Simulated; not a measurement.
**3-layer H-GeGe-H chair (AA) in a perpendicular field**

What dipole does a perpendicular field induce in the 3-layer H-GeGe-H chair (AA), and does the gap follow? A positive field points along +c.

Program: an electronic-structure code. Level of theory: plane-wave DFT, PBE-D3(BJ), built-in PAW. Results are calculated unless marked as measured.

Most raw output is cut from this account.

**1. Set-up**

The cell holds 12 atoms: 6 H and 6 Ge. Its edges and angles: a = 3.960 Å, b = 3.960 Å, c = 63.160 Å, α = 90.0°, β = 90.0°, γ = 120.0°. Regions: layer 1: H-GeGe-H chair, 4 atoms (2 H and 2 Ge); layer 2: H-GeGe-H chair, 4 atoms (2 H and 2 Ge); layer 3: H-GeGe-H chair, 4 atoms (2 H and 2 Ge). Vacuum lies along c.

**2. Relaxation**

The starting cell is a guess, so the in-plane lattice and the atoms are relaxed first, with the slab cut off from its images along the normal.

input.yaml reads:

```yaml
crystal:
  lattice:
    - [3.96, 0.0, 0.0]
    - [-1.98, 3.429460599, 0.0]
    - [0.0, 0.0, 63.1600000011]
  atoms:
    - { symbol: H, position: [0.6666666667, 0.3333333333, 0.3728625712] }
    - { symbol: Ge, position: [0.6666666667, 0.3333333333, 0.3967701077] }
    - { symbol: Ge, position: [0.3333333333, 0.6666666667, 0.4094363521] }
    - { symbol: H, position: [0.3333333333, 0.6666666667, 0.4333438886] }
    - { symbol: H, position: [0.6666666667, 0.3333333333, 0.4697593413] }
    - { symbol: Ge, position: [0.6666666667, 0.3333333333, 0.4936668778] }
    - { symbol: Ge, position: [0.3333333333, 0.6666666667, 0.5063331222] }
    - { symbol: H, position: [0.3333333333, 0.6666666667, 0.5302406587] }
    - { symbol: H, position: [0.6666666667, 0.3333333333, 0.5666561114] }
    - { symbol: Ge, position: [0.6666666667, 0.3333333333, 0.5905636479] }
    - { symbol: Ge, position: [0.3333333333, 0.6666666667, 0.6032298923] }
    - { symbol: H, position: [0.3333333333, 0.6666666667, 0.6271374288] }
  periodic: [true, true, false]
kpoints:
  mp_grid: { grid: [12, 12, 1] }
hamiltonian:
  xc: pbe
  dispersion: d3bj
scf:
  occupations: { method: fermi_dirac, width: 0.05 }
  convergence: { dr2_threshold: 1.0e-09 }
relax:
  f_tol: 0.004
  max_steps: 90
  cell: {}
output:
  write_potential: true
  write_density: true
  volumetric_format: npy
```

Run with:

```console
dft run input.yaml --threads 4 --pin off --max-ram 8192MiB --backend cpu --events-out ev --progress --plain --runs-dir out
```

Run time: 5.5 min. Hardware: 4 threads of Intel Xeon at 2.50GHz (Skylake/Cascade Lake), shared host; peak memory 2.1 GiB; 20 min of CPU time.

The steps of the relaxation:

```
step  energy less that of the first step (eV)  largest force component (eV/Å)  volume (Å³)
   1                                   0.0000                          0.7480       857.75
   2                                  -0.1313                          0.2198       887.17
   3                                  -0.1638                          0.0793       896.96
   4                                  -0.1901                          0.0993       897.88
   5                                  -0.2190                          0.0453       893.50
   6                                  -0.2426                          0.0186       892.20
   7                                  -0.2602                          0.0186       893.25
   8                                  -0.2679                          0.0065       895.00
   9                                  -0.2679                          0.0062       896.10
  10                                  -0.2679                          0.0007       895.94
 11*                                  -0.2728                          0.0013       895.94
```

Relaxation steps marked * repeat the geometry before them on a plane-wave basis chosen anew for their cell, so energy and pressure can jump there.

The run keeps the 12 symmetry operations that it works with, so distortions that break them were not tested.

```
cell as run  before  after  change
      a (Å)   3.960  4.047  +2.2 %
      b (Å)   3.960  4.047  +2.2 %
```

The atoms that moved most (Å, along periodic axes as changes of fractional coordinates times the final cell, across vacuum about the mean position):

```
atom     dx     dy      dz  length
Ge11  0.000  0.000  -1.315   1.315
 Ge2  0.000  0.000   1.315   1.315
  H9  0.000  0.000  -1.287   1.287
  H4  0.000  0.000   1.287   1.287
  H1  0.000  0.000   1.274   1.274
 H12  0.000  0.000  -1.274   1.274
Ge10  0.000  0.000  -1.250   1.250
 Ge3  0.000  0.000   1.250   1.250
```

The lattice constant a goes from 3.960 to 4.047 Å.

**3. Atoms held, field 0, start network**

A sawtooth potential applies the field, turning back in the middle of the vacuum. With the dipole correction the typed value is the field outside the slab. The induced dipole is small, so the SCF threshold is tight.

The cell differs from the one that the last finished run ended in (c 63.160 → 31.512 Å).

input.yaml reads:

```yaml
crystal:
  lattice:
    - [4.0471760512, 0.0, 0.0]
    - [-2.0235880256, 3.5049572739, 0.0]
    - [0.0, 0.0, 31.5116970128]
  atoms:
    - { symbol: H, position: [0.6666666667, 0.3333333333, 0.2856082297] }
    - { symbol: Ge, position: [0.6666666667, 0.3333333333, 0.3348185228] }
    - { symbol: Ge, position: [0.3333333333, 0.6666666667, 0.3581510809] }
    - { symbol: H, position: [0.3333333333, 0.6666666667, 0.4072407092] }
    - { symbol: H, position: [0.6666666667, 0.3333333333, 0.4393155795] }
    - { symbol: Ge, position: [0.6666666667, 0.3333333333, 0.4884133527] }
    - { symbol: Ge, position: [0.3333333333, 0.6666666667, 0.5115866473] }
    - { symbol: H, position: [0.3333333333, 0.6666666667, 0.5606844205] }
    - { symbol: H, position: [0.6666666667, 0.3333333333, 0.5927592908] }
    - { symbol: Ge, position: [0.6666666667, 0.3333333333, 0.6418489191] }
    - { symbol: Ge, position: [0.3333333333, 0.6666666667, 0.6651814772] }
    - { symbol: H, position: [0.3333333333, 0.6666666667, 0.7143917703] }
kpoints:
  mp_grid: { grid: [12, 12, 1] }
  band_path:
    path: [[0, 0, 0], [0.5, 0, 0], [0.33333333, 0.33333333, 0], [0, 0, 0]]
    npoints: 16
hamiltonian:
  xc: pbe
  dispersion: d3bj
scf:
  occupations: { method: fermi_dirac, width: 0.02585 }
  convergence: { dr2_threshold: 1.0e-10 }
efield:
  axis: 3
  dipole_correction: true
  ramp_position: 0.97
  ramp_width: 0.06
  amplitude: 0
output:
  dos: { projected: true, e_range: [-6, 5] }
  write_potential: true
  write_density: true
  volumetric_format: npy
  elf: true
```

Wall time 45 s (4 threads); peak memory 1.4 GiB; 2.8 min of CPU time.

Numbers from this step:

| Item | Value |
| --- | --- |
| dipole along the normal | -3.82e-6 e·Å |
| gap along the path | 0.9136 eV |
| smallest direct gap along the path | 0.9136 eV |
| ionisation energy, upper face | 4.895 eV |
| electron affinity, upper face | 3.982 eV |
| gap, the smaller of path and mesh | 0.9136 eV |

Running mean over a fixed 2.8 Å (it still follows the layers) of the planar mean; the ramp of the sawtooth is left out. The electron's electrostatic potential energy less the Fermi level by z:

z (Å), electron's electrostatic potential energy less the Fermi level (eV) and a bar from the least value:
```
        4       4.43 ##############################
        5       4.43 ##############################
        6       4.42 ##############################
        7       4.38 ##############################
        8       3.79 ############################
        9       1.68 #####################
       10      -2.98 #####
       11      -4.58 
       12      -2.37 #######
       13       1.51 ####################
       14       0.48 #################
       15      -3.59 ###
       16      -4.50 
       17      -1.66 ##########
       18       1.82 #####################
       19      -0.16 ###############
       20      -3.99 ##
       21      -4.31 #
       22      -0.71 #############
       23       3.16 ##########################
       24       4.17 #############################
       25       4.41 ##############################
       26       4.42 ##############################
       27       4.43 ##############################
       28       4.43 ##############################
```

The density of states has structure finer than the step of the table below, so its rows give means over 0.25 eV, whole bins alone (the curve runs from -6 to 2.44 eV). Peaks (eV: height): -4.350: 6.00, -4.180: 7.23, -3.710: 15.8, -3.460: 20.0, -3.190: 17.6, -3.110: 18.4, 2.050: 4.06.

Table of density of states by energy, zero at the Fermi level of the run, which the smearing sets inside the gap; means over each step:

```
energy (eV)  density of states (states/eV a cell)
      -5.00                                     0
      -4.75                                 0.112
      -4.50                                  3.07
      -4.25                                  3.90
      -4.00                                  4.75
      -3.75                                  6.09
      -3.50                                  9.06
      -3.25                                  10.2
      -3.00                                  8.89
      -2.75                                  5.08
      -2.50                                  4.36
      -2.25                                  4.46
      -2.00                                  4.28
      -1.75                                  2.79
      -1.50                                  2.18
      -1.25                                  1.76
      -1.00                                  1.42
      -0.75                                  1.09
      -0.50                                 0.349
      -0.25                                     0
       0.00                                     0
       0.25                                     0
       0.50                               0.00711
       0.75                                0.0447
       1.00                                 0.141
       1.25                                 0.378
       1.50                                  1.75
       1.75                                  3.26
       2.00                                  3.97
       2.25                                  3.28
```

Projected DOS per atom over height of the atomic layer and energy from the Fermi level. Layers: H Ge Ge H H Ge Ge H H Ge Ge H from below.

Values in states/eV, 22 rows by 12 columns, each cell a mean:
```
0.01 0.49 0.50 0.01 0.02 0.49 0.49 0.02 0.01 0.50 0.49 0.01
0.01 0.58 0.59 0.01 0.01 0.55 0.55 0.01 0.01 0.59 0.58 0.01
0.01 0.25 0.25 0.00 0.01 0.30 0.30 0.01 0.00 0.25 0.25 0.01
0.00 0.03 0.03 0.00 0.00 0.04 0.04 0.00 0.00 0.03 0.03 0.00
0.00 0.01 0.01 0.00 0.00 0.01 0.01 0.00 0.00 0.01 0.01 0.00
0.00 0.00 0.00 0.00 0.00 0.00 0.00 0.00 0.00 0.00 0.00 0.00
0.00 0.00 0.00 0.00 0.00 0.00 0.00 0.00 0.00 0.00 0.00 0.00
0.00 0.04 0.04 0.00 0.00 0.03 0.03 0.00 0.00 0.04 0.04 0.00
0.00 0.20 0.20 0.00 0.00 0.19 0.19 0.00 0.00 0.20 0.20 0.00
0.00 0.27 0.28 0.00 0.00 0.28 0.28 0.00 0.00 0.28 0.27 0.00
0.00 0.38 0.39 0.01 0.01 0.38 0.38 0.01 0.01 0.39 0.38 0.00
0.01 0.63 0.65 0.02 0.03 0.65 0.65 0.03 0.02 0.65 0.63 0.01
0.05 0.59 0.63 0.09 0.11 0.68 0.68 0.11 0.09 0.63 0.59 0.05
0.17 0.63 0.65 0.23 0.23 0.68 0.68 0.23 0.23 0.65 0.63 0.17
0.68 1.12 0.99 0.59 0.52 0.93 0.93 0.52 0.59 0.99 1.12 0.68
0.53 1.03 0.93 0.39 0.38 0.91 0.91 0.38 0.39 0.93 1.03 0.53
0.19 0.61 0.62 0.16 0.22 0.48 0.48 0.22 0.16 0.62 0.61 0.19
0.10 0.39 0.47 0.19 0.17 0.52 0.52 0.17 0.19 0.47 0.39 0.10
0.02 0.09 0.13 0.06 0.08 0.26 0.26 0.08 0.06 0.13 0.09 0.02
0.00 0.00 0.00 0.00 0.00 0.00 0.00 0.00 0.00 0.00 0.00 0.00
0.00 0.00 0.00 0.00 0.00 0.00 0.00 0.00 0.00 0.00 0.00 0.00
0.00 0.00 0.00 0.00 0.00 0.00 0.00 0.00 0.00 0.00 0.00 0.00
```
Columns: height of the atomic layer (Å) from 9 to 22.5 (not evenly spaced); rows upwards: energy from the Fermi level (eV) from -5.96 to 2.41.

The electronic bands at the labelled points (eV, zero at the Fermi level of the run, which the smearing sets inside the gap):

```
  point  band 42  band 43  band 44  band 45  band 46  band 47  band 48  band 49
      Γ    -0.50    -0.50    -0.47    -0.47     0.44     0.70     0.80     3.47
halfway    -2.54    -1.47    -1.41    -1.38     1.64     1.82     1.99     3.36
      M    -3.11    -2.07    -2.01    -1.98     1.34     1.39     1.49     3.05
halfway    -3.14    -2.96    -2.94    -2.88     2.75     2.87     3.16     3.29
      K    -3.59    -3.59    -3.19    -3.19     3.11     3.28     3.28     3.75
halfway    -2.76    -2.15    -2.06    -2.01     3.11     3.12     3.24     3.27
      Γ    -0.50    -0.50    -0.47    -0.47     0.44     0.70     0.80     3.47
```

ELF in the ca plane at fractional y = 0.333, with atoms of H and Ge within 0.2 Å of it. It is the smooth field of the valence electrons, not physical close to the nuclei.

Values in units of 1e-1, 6 rows by 16 columns, each cell a mean:
```
0.0 0.0 0.0 0.0 0.0 2.3 7.9 7.5 3.9 5.4 2.3 2.0 5.8 4.0 5.5 1.3
0.0 0.0 0.0 0.0 0.2 5.8 9.9 9.7 2.6 2.4 2.2 6.0 9.0 1.4 3.1 1.4
0.0 0.0 0.0 0.0 0.2 5.2 9.8 9.5 3.0 3.0 2.2 5.2 8.7 2.0 3.7 1.3
0.0 0.0 0.0 0.0 0.0 1.2 5.7 5.4 4.0 6.0 2.3 1.1 3.8 4.5 5.9 1.4
0.0 0.0 0.0 0.0 0.0 0.0 0.1 0.3 2.8 4.9 3.0 1.8 0.4 3.7 4.5 2.9
0.0 0.0 0.0 0.0 0.0 0.0 0.6 0.8 3.3 5.5 2.8 1.3 0.6 4.2 5.0 2.4
```
Columns run along c (16.0 Å, from fractional 0.06 to 0.56 of the cell), rows up along a (4.0 Å). Atoms in or near the plane, at fractional coordinates: H at (0.29, 0.67), Ge at (0.33, 0.67), H at (0.44, 0.67), Ge at (0.49, 0.67).

Valence density in the ca plane at fractional y = 0.333, with atoms of H and Ge within 0.2 Å of it. It is the smooth field of the valence electrons, not physical close to the nuclei.

Ten steps, logarithmic in the rise over the least value, from '0' (0 e/Å³) to '9' (40 e/Å³), each cell a mean:
```
00000000000000000000000111100000000001110000
00000000000000000000111232100000001123211000
00000000000000000001222586210000122247731000
00000000000000000002322698310000132259841000
00000000000000000001222475210000122247631000
00000000000000000000011122100000000112211000
00000000000000000000000011100000000001110000
00000000000000000000000001100000000000110000
00000000000000000000000000000000000000000000
00000000000000000000000000000000000000000000
00000000000000000000000001000000000000110000
```
Columns run along c (16.0 Å, from fractional 0.06 to 0.56 of the cell), rows up along a (4.0 Å). Atoms in or near the plane, at fractional coordinates: H at (0.29, 0.67), Ge at (0.33, 0.67), H at (0.44, 0.67), Ge at (0.49, 0.67).

Electrostatic potential energy in the ca plane at fractional y = 0.333, with atoms of H and Ge within 0.2 Å of it. With pseudopotentials it is smooth inside the atoms' cores, unlike the true potential.

Values in eV, 6 rows by 16 columns, each cell a mean:
```
  4   4   4   4   4   4   4   2  -9  -8   2   3   1 -12  -5   3
  4   4   4   4   4   4   2 -17 -28 -26   1  -1 -17 -33 -20   2
  4   4   4   4   4   4   3  -9 -25 -23   1   1 -10 -30 -16   2
  4   4   4   4   4   4   4   3  -4  -4   2   3   2  -5  -2   3
  4   4   4   4   4   4   4   4   2  -2   1   4   3   1  -2   2
  4   4   4   4   4   4   4   4   2  -1   1   4   3   1  -1   2
```
Columns run along c (16.0 Å, from fractional 0.06 to 0.56 of the cell; values clipped at the 3rd and 97th percentile), rows up along a (4.0 Å). Atoms in or near the plane, at fractional coordinates: H at (0.29, 0.67), Ge at (0.33, 0.67), H at (0.44, 0.67), Ge at (0.49, 0.67).

The gap is 0.91 eV, with the valence edge 4.90 eV and the conduction edge 3.98 eV under the upper vacuum level.

**4. Atoms held, field 0.1 V/Å**

input.yaml: that of step 3 with these lines changed.

```diff
@@ -32,7 +32,6 @@
   dipole_correction: true
-  ramp_position: 0.97
-  ramp_width: 0.06
-  amplitude: 0
+  ramp_position: 0.9368
+  ramp_width: 0.1263
+  amplitude: 0.1
 output:
-  dos: { projected: true, e_range: [-6, 5] }
   write_potential: true
@@ -40,2 +39 @@
   volumetric_format: npy
-  elf: true
```

The job ended after 49 s (4 threads; peak memory 1.3 GiB).

The dipole is 0.0871 e·Å, and the gap 0.787 eV.

**5. Atoms held, field -0.1 V/Å**

input.yaml: that of step 4 with these lines changed.

```diff
@@ -34,3 +34,3 @@
   ramp_width: 0.1263
-  amplitude: 0.1
+  amplitude: -0.1
 output:
```

The job ended after 50 s (4 threads; peak memory 1.3 GiB; 3.1 min of CPU time).

The dipole is -0.0871 e·Å, and the gap 0.787 eV.

**6. Single point, field 0.2 V/Å**

input.yaml: that of step 5 with these lines changed.

```diff
@@ -34,3 +34,3 @@
   ramp_width: 0.1263
-  amplitude: -0.1
+  amplitude: 0.2
 output:
```

It took 54 s on 4 threads; peak memory 1.3 GiB.

The dipole is 0.174 e·Å, and the gap 0.594 eV.

(Continued in part 2 of 2.)

[Logs are printed without paths, hosts, clocks, repeated set-up lines and the standing remarks that a program may print on its own settings, such as how far it seeks lower states.]

[Hosts, paths, dates, database ids (printed as entryN), source tags and the programs' standing remarks are cut or masked in the printed files.]

[Maps of the electrostatic potential energy from the program leave out the sawtooth potential of an applied field or a dipole correction, so their vacuum need not be flat; planar profiles and work functions include it.]
